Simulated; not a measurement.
# Ga2Se2 bilayer (AB) in a perpendicular field, part 2 of 2

What dipole does a perpendicular field induce in the Ga2Se2 bilayer (AB), and does the gap follow? A positive field points along +c.

Plane-wave DFT, PBE-D3(BJ), built-in PAW.

So far. Step 2 (Relaxation): The lattice constant a goes from 3.822 to 3.771 Å.

## 3. Single point, field 0, start network

A sawtooth potential applies the field, turning back in the middle of the vacuum. With the dipole correction the typed value is the field outside the slab. The induced dipole is small, so the SCF threshold is tight.

The cell differs from the one that the last finished run ended in (c 55.438 → 30.758 Å).

File input.yaml:

```yaml
crystal:
  lattice:
    - [3.7709547562, 0.0, 0.0]
    - [-1.8854773781, 3.2657426154, 0.0]
    - [0.0, 0.0, 30.7581273445]
  atoms:
    - { symbol: Se, position: [0.3333333333, 0.6666666667, 0.29260559] }
    - { symbol: Ga, position: [0.0, 0.0, 0.3309925961] }
    - { symbol: Ga, position: [0.0, 0.0, 0.4104808846] }
    - { symbol: Se, position: [0.3333333333, 0.6666666667, 0.4487504587] }
    - { symbol: Se, position: [0.6666666667, 0.3333333333, 0.5512155871] }
    - { symbol: Ga, position: [0.3333333333, 0.6666666667, 0.5895236215] }
    - { symbol: Ga, position: [0.3333333333, 0.6666666667, 0.6690083196] }
    - { symbol: Se, position: [0.6666666667, 0.3333333333, 0.70739441] }
kpoints:
  mp_grid: { grid: [12, 12, 1] }
  band_path:
    path: [[0, 0, 0], [0.5, 0, 0], [0.33333333, 0.33333333, 0], [0, 0, 0]]
    npoints: 16
hamiltonian:
  xc: pbe
  dispersion: d3bj
scf:
  occupations: { method: fermi_dirac, width: 0.02585 }
  convergence: { dr2_threshold: 1.0e-10 }
efield:
  axis: 3
  dipole_correction: true
  ramp_position: 0.97
  ramp_width: 0.06
  amplitude: 0
output:
  dos: { projected: true, e_range: [-6, 5] }
  write_potential: true
  write_density: true
  volumetric_format: npy
  elf: true
```

Run with:

```
$ dft run input.yaml --threads 4 --pin off --max-ram 8192MiB --backend cpu --events-out ev --progress --plain --runs-dir out
```

Numbers of over 12 decimals in the logs are rounded to 6 here.

What it wrote:

```text
[...]
Crystal: 8 atoms, lattice volume = 378.785 Å³
Basis set: ecut = 420 eV, 7375 PW (Γ)
Bands: 70, of which v1, the nominal top of the filled ones, is band 58 counted from 1 (57 counted from 0)
Symmetry: 6 space group operations
[...]
k-points: 19 of 144 (time reversal used)
[...]
SCF iter   1: F=—  HF=-37015.120689 eV  |F-HF|=—  |Δ(HF+E_count)|=         —  Δρ=1.36e-3  dr2=1.37e-2  ethr=1.77e-3  p=-0.003 e·Å  D=-1.64e-3 V/Å  ΔV_dip=0.05 eV  dr2_dipole=4.88e-4  V_vac-E_F(+/−)=4.82/4.77 eV  ⟨swp⟩=7.1  Hψ=5207  notcnv=0  defer=6
efield: sawtooth ramp at fractional position 0.9700 (set: `efield.ramp_position`, or a place that a band, a saddle search or an elastic batch's reference lends), width 0.0600; the density the first Hamiltonian is built on has a dipole p = -0.003 e·Å; the dipole correction subtracts the counter field D = -1.64e-3 V/Å, which shifts the + side's vacuum level by +0.05 eV against the − side's; the planar-averaged density in the ramp window peaks in size at 6.4e-6 e/Å³
[...]
SCF iter   2: F=—  HF=-37015.116685 eV  |F-HF|=—  |Δ(HF+E_count)|=   4.00e-3  Δρ=8.80e-4  dr2=1.07e-2  ethr=1.18e-5  p=0.007 e·Å  D=3.25e-3 V/Å  ΔV_dip=-0.10 eV  dr2_dipole=6.69e-4  V_vac-E_F(+/−)=4.61/4.71 eV  ⟨swp⟩=2.0  Hψ=2351  notcnv=0  defer=138
[...]
SCF iter  12: F=-37015.115634 eV  HF=-37015.115634 eV  |F-HF|=9.46e-11  |Δ(HF+E_count)|=  3.35e-10  Δρ=1.12e-7  dr2=8.72e-11  ethr=1.00e-12  p=0.002 e·Å  D=8.06e-4 V/Å  ΔV_dip=-0.02 eV  dr2_dipole=1.86e-13  V_vac-E_F(+/−)=4.66/4.68 eV  ⟨swp⟩=9.8  Hψ=5527  notcnv=0
SCF 1 converged in 12 iterations: F = -37015.115634 eV  dr2 = 8.72e-11
[...]
NSCF: frozen V_eff on 49 k-points
efield: sawtooth ramp at fractional position 0.9700 (kept from the solve that this one continues, or follows in the run), width 0.0600; the density the first Hamiltonian is built on has a dipole p = 0.002 e·Å; the dipole correction subtracts the counter field D = 8.06e-4 V/Å, which shifts the + side's vacuum level by -0.02 eV against the − side's; the planar-averaged density in the ramp window peaks in size at 3.3e-6 e/Å³
[...]
SCF converged after 12 iterations
Free energy (F): -37015.115634 eV
[...]
Internal energy: -37015.115634 eV  (E = F + TS)
E sigma→0 (E₀):  -37015.115634 eV
Fermi energy:    1.735380 eV
Dipole field:    D = 0.000807 V/Å  (p = 0.001689 e·Å, saw-weighted, corrected)
Work function:   Φ+ = 4.6586 eV   Φ− = 4.6835 eV
Levels:          The Fermi level and band energies are counted from a zero that moves with the ramp; work functions are not
[...]
--- Band table (eV; the first three rows and the last of 19) ---
  k-point 0: bands = [... 54 lower, 0.1370, 0.1857, 0.1857, 0.9073, 2.4603, 3.0110, 3.5754, 3.6070, ... 8 higher]
  k-point 1: bands = [... 54 lower, 0.0296, 0.0866, 0.3244, 0.9578, 2.9801, 3.3720, 4.0040, 4.0435, ... 8 higher]
  k-point 2: bands = [... 54 lower, -0.2375, -0.1647, 0.3789, 0.8684, 3.6047, 3.7436, 3.9478, 4.0790, ... 8 higher]
  k-point 18: bands = [... 54 lower, -1.0582, -0.9595, -0.8431, -0.7025, 3.0969, 3.1913, 3.9180, 3.9536, ... 8 higher]
```

Elapsed: 57 s, on 4 threads of Intel Xeon at 2.50GHz (Skylake/Cascade Lake), shared host; peak memory 1.5 GiB.

Numbers from this step:

```
gap on the k-mesh                  : 1.502 eV
dipole along the normal            : 0.001689 e·Å
gap along the path                 : 1.503 eV
smallest direct gap along the path : 1.553 eV
step between the vacuum levels     : -0.02481 eV
ionisation energy, upper face      : 5.437 eV
electron affinity, upper face      : 3.934 eV
ionisation energy, lower face      : 5.462 eV
gap, the smaller of path and mesh  : 1.502 eV
```

Running mean over a fixed 2.7 Å (it still follows the layers) of the planar mean; the ramp of the sawtooth is left out. The electron's electrostatic potential energy less the Fermi level by z:

z (Å), electron's electrostatic potential energy less the Fermi level (eV) and a bar from the least value:
```
      3.5       4.68 ##############################
      4.0       4.68 ##############################
      4.5       4.68 ##############################
      5.0       4.68 ##############################
      5.5       4.67 ##############################
      6.0       4.64 ##############################
      6.5       4.50 #############################
      7.0       3.88 ###########################
      7.5       2.53 #######################
      8.0       0.82 #################
      8.5      -1.26 ##########
      9.0      -3.05 ####
      9.5      -4.15 
     10.0      -3.81 #
     10.5      -2.91 #####
     11.0      -2.25 #######
     11.5      -2.05 #######
     12.0      -2.50 ######
     12.5      -3.27 ###
     13.0      -4.12 
     13.5      -3.90 #
     14.0      -2.48 ######
     14.5      -0.68 ############
     15.0       0.60 ################
     15.5       0.78 #################
     16.0       0.14 ###############
     16.5      -1.60 #########
     17.0      -3.26 ###
     17.5      -4.25 
     18.0      -3.77 ##
     18.5      -2.87 #####
     19.0      -2.24 #######
     19.5      -2.08 #######
     20.0      -2.57 ######
     20.5      -3.36 ###
     21.0      -4.16 
     21.5      -3.79 ##
     22.0      -2.26 #######
     22.5      -0.27 #############
     23.0       1.67 ####################
     23.5       3.21 #########################
     24.0       4.26 #############################
     24.5       4.57 ##############################
     25.0       4.64 ##############################
     25.5       4.65 ##############################
     26.0       4.66 ##############################
     26.5       4.66 ##############################
     27.0       4.66 ##############################
     27.5       4.66 ##############################
```

The density of states has structure finer than the step of the table below, so its rows give means over 0.25 eV, whole bins alone (the curve runs from -6 to 2.71 eV). Peaks (eV: height): -4.810: 9.62, -4.430: 12.1, -3.440: 9.80, -2.880: 11.7, -2.640: 16.7, -2.390: 9.05, 2.190: 12.3.

The density of states by energy, zero at the Fermi level of the run, which the smearing sets inside the gap; means over each step:

```tsv
energy (eV)	density of states (states/eV a cell)
-5.75	1.07
-5.50	0.938
-5.25	0.902
-5.00	1.29
-4.75	2.53
-4.50	6.19
-4.25	6.17
-4.00	2.92
-3.75	3.94
-3.50	7.21
-3.25	6.29
-3.00	7.98
-2.75	9.83
-2.50	7.45
-2.25	6.58
-2.00	4.60
-1.75	3.50
-1.50	2.98
-1.25	1.23
-1.00	0.907
-0.75	0.826
-0.50	0
-0.25	0
0.00	0
0.25	0
0.50	0
0.75	0.0141
1.00	0.652
1.25	2.26
1.50	5.69
1.75	7.31
2.00	7.78
2.25	6.61
2.50	1.77
```

Projected DOS per atom over height of the atomic layer and energy from the Fermi level. Layers: Se Ga Ga Se Se Ga Ga Se from below.

Values in states/eV, 22 rows by 8 columns, each cell a mean:
```
0.15 0.30 0.27 0.15 0.13 0.22 0.25 0.12
0.72 1.06 1.08 0.74 0.70 1.04 1.02 0.68
0.70 0.99 0.98 0.70 0.70 0.97 1.02 0.72
0.30 0.43 0.44 0.29 0.33 0.51 0.49 0.34
0.04 0.05 0.07 0.04 0.06 0.09 0.06 0.05
0.00 0.00 0.00 0.00 0.00 0.00 0.00 0.00
0.00 0.00 0.00 0.00 0.00 0.00 0.00 0.00
0.00 0.00 0.00 0.00 0.00 0.00 0.00 0.00
0.07 0.02 0.02 0.07 0.07 0.02 0.02 0.06
0.16 0.07 0.08 0.20 0.17 0.07 0.06 0.13
0.51 0.20 0.23 0.47 0.48 0.22 0.19 0.50
0.72 0.27 0.27 0.67 0.65 0.26 0.26 0.71
1.04 0.48 0.49 1.13 1.04 0.52 0.51 1.15
1.88 0.44 0.52 1.66 1.73 0.48 0.41 1.56
1.54 0.44 0.40 1.39 1.41 0.40 0.44 1.67
1.34 0.51 0.40 1.18 1.20 0.39 0.52 1.42
0.54 0.25 0.25 0.62 0.64 0.27 0.27 0.58
0.89 0.56 0.55 0.91 0.87 0.51 0.50 0.82
0.48 0.31 0.40 0.78 0.82 0.45 0.37 0.55
0.20 0.13 0.12 0.23 0.24 0.13 0.14 0.22
0.14 0.09 0.09 0.14 0.14 0.09 0.09 0.14
0.16 0.12 0.11 0.16 0.16 0.11 0.11 0.16
```
Columns: height of the atomic layer (Å) from 9 to 21.8 (not evenly spaced); rows upwards: energy from the Fermi level (eV) from -5.96 to 2.68.

Electronic bands along the path, in eV, zero at the Fermi level of the run, which the smearing sets inside the gap:

```tsv
point	band 55	band 56	band 57	band 58	band 59	band 60	band 61	band 62
Γ	-1.60	-1.55	-1.55	-0.83	0.72	1.28	1.84	1.87
halfway	-2.29	-2.21	-1.44	-1.17	1.57	1.74	1.90	2.04
M	-2.82	-2.72	-2.47	-2.34	0.93	1.03	1.31	1.41
halfway	-2.82	-2.65	-2.43	-2.36	1.59	1.70	1.82	2.00
K	-2.79	-2.69	-2.58	-2.44	1.36	1.46	2.18	2.22
halfway	-2.84	-2.79	-1.45	-1.29	2.24	2.32	2.37	2.49
Γ	-1.60	-1.55	-1.55	-0.83	0.72	1.28	1.84	1.87
```

ELF in the ca plane at fractional y = 0.667, with atoms of Se and Ga within 0.2 Å of it. It is the smooth field of the valence electrons, not physical close to the nuclei.

Ten even steps from '0' (0.00) to '9' (0.88), each cell a mean:
```
00000000000000000012333223444322333210046777
00000000000000000000122223454322221000147777
00000000000000000123444323444323444310036777
00000000000000013577887632222236787762013566
00000000000000246899888752101257888996101233
00000000000001358998547762000267745898200122
00000000000001368998326762000267623899300122
00000000000001358998657762000267756998200122
00000000000000136899888752101257888985001343
00000000000000013567777532222235777751014666
```
Columns run along c (16.0 Å, from fractional 0.05 to 0.57 of the cell), rows up along a (3.8 Å). Atoms in or near the plane, at fractional coordinates: Se at (0.29, 0.33), Se at (0.45, 0.33).

Valence density in the ca plane at fractional y = 0.667, with atoms of Se and Ga within 0.2 Å of it. It is the smooth field of the valence electrons, not physical close to the nuclei.

Values in e/Å³, 6 rows by 16 columns, each cell a mean:
```
 0  0  0  0  0  0  0  0  0  0  0  0  0  0  0  0
 0  0  0  0  0  0  0  0  0  0  0  0  0  0  0  0
 0  0  0  0  0  0  0  1  0  0  0  0  1  0  0  0
 0  0  0  0  0  0  1 15  2  0  0  2 15  0  0  0
 0  0  0  0  0  0  0  8  1  0  0  1  8  0  0  0
 0  0  0  0  0  0  0  1  0  0  0  0  0  0  0  0
```
Columns run along c (16.0 Å, from fractional 0.05 to 0.57 of the cell), rows up along a (3.8 Å). Atoms in or near the plane, at fractional coordinates: Se at (0.29, 0.33), Se at (0.45, 0.33).

Electrostatic potential energy in the ca plane at fractional y = 0.667, with atoms of Se and Ga within 0.2 Å of it. With pseudopotentials it is smooth inside the atoms' cores, unlike the true potential.

Ten even steps from '0' (-17 eV) to '9' (6 eV), each cell a mean:
```
99999999999999999999887667888766788999998766
99999999999999999999887656888656788999998656
99999999999999999999887667888766788999998766
99999999999999999987556778888877655789999877
99999999999999999961002688999886100269999875
99999999999999999830320389999983023038999872
99999999999999999821440279999972044128999861
99999999999999999840220489999983022048999873
99999999999999999972002688999886200379999886
99999999999999999987667778888877766789999877
```
Columns run along c (16.0 Å, from fractional 0.05 to 0.57 of the cell; values clipped at the 3rd and 97th percentile), rows up along a (3.8 Å). Atoms in or near the plane, at fractional coordinates: Se at (0.29, 0.33), Se at (0.45, 0.33).

The gap is 1.50 eV, with the valence edge 5.44 eV and the conduction edge 3.93 eV under the upper vacuum level.

## 4. Single point, field 0.1 V/Å

Edit input.yaml of step 3 so:

```diff
@@ -28,7 +28,6 @@
   dipole_correction: true
-  ramp_position: 0.97
-  ramp_width: 0.06
-  amplitude: 0
+  ramp_position: 0.9642
+  ramp_width: 0.0715
+  amplitude: 0.1
 output:
-  dos: { projected: true, e_range: [-6, 5] }
   write_potential: true
@@ -36,2 +35 @@
   volumetric_format: npy
-  elf: true
```

What it wrote:

```text
[...]
Crystal: 8 atoms, lattice volume = 378.785 Å³
Basis set: ecut = 420 eV, 7375 PW (Γ)
Bands: 70, of which v1, the nominal top of the filled ones, is band 58 counted from 1 (57 counted from 0)
Symmetry: 6 space group operations
[...]
k-points: 19 of 144 (time reversal used)
[...]
k-point 0: bands = [... 54 lower, 0.1227, 0.2151, 0.2151, 0.9101, 2.4545, 3.0161, 3.5415, 3.6397, ... 8 higher]
  k-point 1: bands = [... 54 lower, 0.0174, 0.1129, 0.3221, 0.9606, 2.9725, 3.3787, 3.9729, 4.0736, ... 8 higher]
  k-point 2: bands = [... 54 lower, -0.2481, -0.1429, 0.3758, 0.8714, 3.5931, 3.7452, 3.9473, 4.0878, ... 8 higher]
  k-point 18: bands = [... 54 lower, -1.0662, -1.0181, -0.7829, -0.7091, 3.1333, 3.1468, 3.9044, 3.9726, ... 8 higher]
[key lines of the parts left out:]
SCF converged after 15 iterations
Free energy (F): -37015.120426 eV
Fermi energy:    1.733901 eV
Dipole field:    D = 0.044983 V/Å  (p = 0.094163 e·Å, saw-weighted, corrected)
```

Run time: 60 s. Hardware: 4 threads; peak memory 1.3 GiB; 3.5 min of CPU time.

The dipole is 0.0942 e·Å, 0.0925 e·Å from its value without field, and the gap 1.494 eV.

## 5. Single point, field -0.1 V/Å

Edit input.yaml of step 4 so:

```diff
@@ -30,3 +30,3 @@
   ramp_width: 0.0715
-  amplitude: 0.1
+  amplitude: -0.1
 output:
```

What it wrote:

```text
[...]
Crystal: 8 atoms, lattice volume = 378.785 Å³
Basis set: ecut = 420 eV, 7375 PW (Γ)
Bands: 70, of which v1, the nominal top of the filled ones, is band 58 counted from 1 (57 counted from 0)
Symmetry: 6 space group operations
[...]
k-points: 19 of 144 (time reversal used)
[...]
k-point 0: bands = [... 54 lower, 0.1204, 0.2382, 0.2382, 0.9109, 2.4540, 3.0149, 3.5263, 3.6580, ... 8 higher]
  k-point 1: bands = [... 54 lower, 0.0137, 0.1349, 0.3183, 0.9635, 2.9691, 3.3807, 3.9548, 4.0936, ... 8 higher]
  k-point 2: bands = [... 54 lower, -0.2542, -0.1228, 0.3691, 0.8774, 3.5785, 3.7575, 3.9314, 4.1046, ... 8 higher]
  k-point 18: bands = [... 54 lower, -1.0634, -0.9027, -0.9018, -0.6790, 3.0441, 3.2482, 3.8618, 4.0033, ... 8 higher]
[key lines of the parts left out:]
SCF converged after 15 iterations
Free energy (F): -37015.120089 eV
Fermi energy:    1.735280 eV
Dipole field:    D = -0.043369 V/Å  (p = -0.090784 e·Å, saw-weighted, corrected)
```

Elapsed: 61 s, on 4 threads; peak memory 1.3 GiB.

The dipole is -0.0908 e·Å, -0.0925 e·Å from its value without field, and the gap 1.490 eV.

## 6. Single point, field 0.2 V/Å

Edit input.yaml of step 5 so:

```diff
@@ -30,3 +30,3 @@
   ramp_width: 0.0715
-  amplitude: -0.1
+  amplitude: 0.2
 output:
```

What it wrote:

```text
[...]
Crystal: 8 atoms, lattice volume = 378.785 Å³
Basis set: ecut = 420 eV, 7375 PW (Γ)
Bands: 70, of which v1, the nominal top of the filled ones, is band 58 counted from 1 (57 counted from 0)
Symmetry: 6 space group operations
[...]
k-points: 19 of 144 (time reversal used)
[...]
k-point 0: bands = [... 54 lower, 0.1336, 0.2784, 0.2784, 0.9192, 2.4371, 3.0295, 3.4866, 3.6943, ... 8 higher]
  k-point 1: bands = [... 54 lower, 0.0244, 0.1737, 0.3117, 0.9717, 2.9477, 3.3989, 3.9168, 4.1287, ... 8 higher]
  k-point 2: bands = [... 54 lower, -0.2491, -0.0867, 0.3604, 0.8861, 3.5516, 3.7515, 3.9393, 4.1246, ... 8 higher]
  k-point 18: bands = [... 54 lower, -1.0889, -1.0773, -0.7222, -0.6987, 3.0744, 3.1931, 3.8567, 4.0253, ... 8 higher]
[key lines of the parts left out:]
SCF converged after 15 iterations
Free energy (F): -37015.134467 eV
Fermi energy:    1.731020 eV
Dipole field:    D = 0.089177 V/Å  (p = 0.186673 e·Å, saw-weighted, corrected)
```

Wall time 64 s (4 threads); peak memory 1.3 GiB; 3.8 min of CPU time.

The dipole is 0.187 e·Å, 0.185 e·Å from its value without field, and the gap 1.465 eV.

## 7. Atoms held, field 0.3 V/Å

Edit input.yaml of step 6 so:

```diff
@@ -28,5 +28,5 @@
   dipole_correction: true
-  ramp_position: 0.9642
-  ramp_width: 0.0715
-  amplitude: 0.2
+  ramp_position: 0.9619
+  ramp_width: 0.0762
+  amplitude: 0.3
 output:
```

What it wrote:

```text
[...]
Crystal: 8 atoms, lattice volume = 378.785 Å³
Basis set: ecut = 420 eV, 7375 PW (Γ)
Bands: 70, of which v1, the nominal top of the filled ones, is band 58 counted from 1 (57 counted from 0)
Symmetry: 6 space group operations
[...]
k-points: 19 of 144 (time reversal used)
[...]
k-point 0: bands = [... 54 lower, 0.1679, 0.3450, 0.3450, 0.9334, 2.4097, 3.0490, 3.4319, 3.7492, ... 8 higher]
  k-point 1: bands = [... 54 lower, 0.0565, 0.2390, 0.2943, 0.9897, 2.9097, 3.4283, 3.8597, 4.1843, ... 8 higher]
  k-point 2: bands = [... 54 lower, -0.2219, -0.0241, 0.3344, 0.9099, 3.4963, 3.7384, 3.9479, 4.1721, ... 8 higher]
  k-point 18: bands = [... 54 lower, -1.1372, -1.1235, -0.6753, -0.6617, 3.0143, 3.2341, 3.8116, 4.0755, ... 8 higher]
[key lines of the parts left out:]
SCF converged after 15 iterations
Free energy (F): -37015.157762 eV
Fermi energy:    1.726776 eV
Dipole field:    D = 0.133407 V/Å  (p = 0.279261 e·Å, saw-weighted, corrected)
```

The job ended after 61 s (4 threads; peak memory 1.3 GiB).

The dipole is 0.279 e·Å, 0.278 e·Å from its value without field, and the gap 1.420 eV.

## 8. Response, atoms held

This step: plane-wave DFT, PBE-D3(BJ), built-in PAW; response to a field along the normal, atoms held.

The dipoles give the slope, and the difference of two potentials shows where the field is screened.

This step gave:

| Property | Result |
| --- | --- |
| equivalent conductor thickness p/(ε₀AE) | 13.59 Å |
| distance between the outer atoms | 12.76 Å |

The dipole of the cell by applied field:

```tsv
applied field (V/Å)	dipole of the cell (e·Å)
-0.100	-0.0908
0.000	0.00169
0.100	0.0942
0.200	0.187
0.300	0.279
```

Local field over the applied field, running mean. From the potentials at -0.1 and 0.1 V/Å; running mean over 2.8 Å. The local field over applied field by z:

```tsv
z (Å)	local field over applied field
5	0.994
6	0.955
7	0.774
8	0.457
9	0.169
10	0.0727
11	0.0933
12	0.0855
13	0.0751
14	0.165
15	0.284
16	0.266
17	0.132
18	0.0682
19	0.0951
20	0.0832
21	0.0815
22	0.224
23	0.537
24	0.836
25	0.971
26	0.996
```

Electrons, planar mean, per unit field. The induced electron density by z:

```tsv
z (Å)	induced electron density (e/Å³ per V/Å)
4.5	7.2e-6
5.0	2.2e-5
5.5	6.5e-5
6.0	1.8e-4
6.5	4.9e-4
7.0	0.00120
7.5	0.00254
8.0	0.00350
8.5	0.00190
9.0	8.6e-4
9.5	3.1e-4
10.0	-9.0e-4
10.5	-6.2e-4
11.0	6.4e-4
11.5	-2.0e-4
12.0	-4.3e-4
12.5	0.00118
13.0	4.1e-4
13.5	-4.3e-4
14.0	-0.00107
14.5	-0.00214
15.0	-0.00171
15.5	6.0e-4
16.0	0.00231
16.5	0.00153
17.0	7.1e-4
17.5	1.1e-4
18.0	-9.2e-4
18.5	-4.1e-4
19.0	5.8e-4
19.5	-3.4e-4
20.0	-3.5e-4
20.5	0.00134
21.0	3.2e-4
21.5	-6.0e-4
22.0	-0.00121
22.5	-0.00292
23.0	-0.00325
23.5	-0.00182
24.0	-7.9e-4
24.5	-3.0e-4
25.0	-1.1e-4
25.5	-3.8e-5
26.0	-1.3e-5
26.5	-4.2e-6
```

The smaller of the gaps on the path and on the k-mesh, counted as 0 under 0.03 eV. Table of gap by applied field:

```tsv
applied field (V/Å)	gap (eV)
-0.100	1.49
0.000	1.50
0.100	1.49
0.200	1.47
0.300	1.42
```

By hand: between -0.1 and 0.1 V/Å the dipole changes by 0.1849 e·Å, a slope of 0.9247 e·Å²/V. A perfect conductor of thickness t has p = ε₀AEt, so t = 180.95 × 0.9247 / 12.315 = 13.59 Å (e/ε₀ = 180.95 V·Å, A in Å²).

The induced dipole is that of a conductor 13.59 Å thick.

## 9. Outcome

* gap without field: 1.50 eV
* ionisation energy, upper face: 5.44 eV
* electron affinity, upper face: 3.93 eV
* step between the vacuum levels: -0.0248 eV
* equivalent conductor thickness, atoms held: 13.6 Å

**Reading.** The induced dipole equals that of a perfect conductor 13.59 Å thick, while the outer atoms lie 12.76 Å apart; an out-of-plane ε follows only once a thickness t is chosen, by 1 − 1/ε = 13.59 Å / t. The two faces differ: the vacuum level above lies 0.02 eV lower than the one below. The gap goes from 1.50 eV to 1.42 eV at 0.3 V/Å. Semilocal functionals give gaps that are too small, and excitons are not included. Spin-orbit coupling is left out.

[Logs are printed without paths, hosts, clocks, repeated set-up lines and the standing remarks that a program may print on its own settings, such as how far it seeks lower states.]

[Hosts, paths, dates, database ids (printed as entryN), source tags and the programs' standing remarks are cut or masked in the printed files.]

[Maps of the electrostatic potential energy from the program leave out the sawtooth potential of an applied field or a dipole correction, so their vacuum need not be flat; planar profiles and work functions include it.]
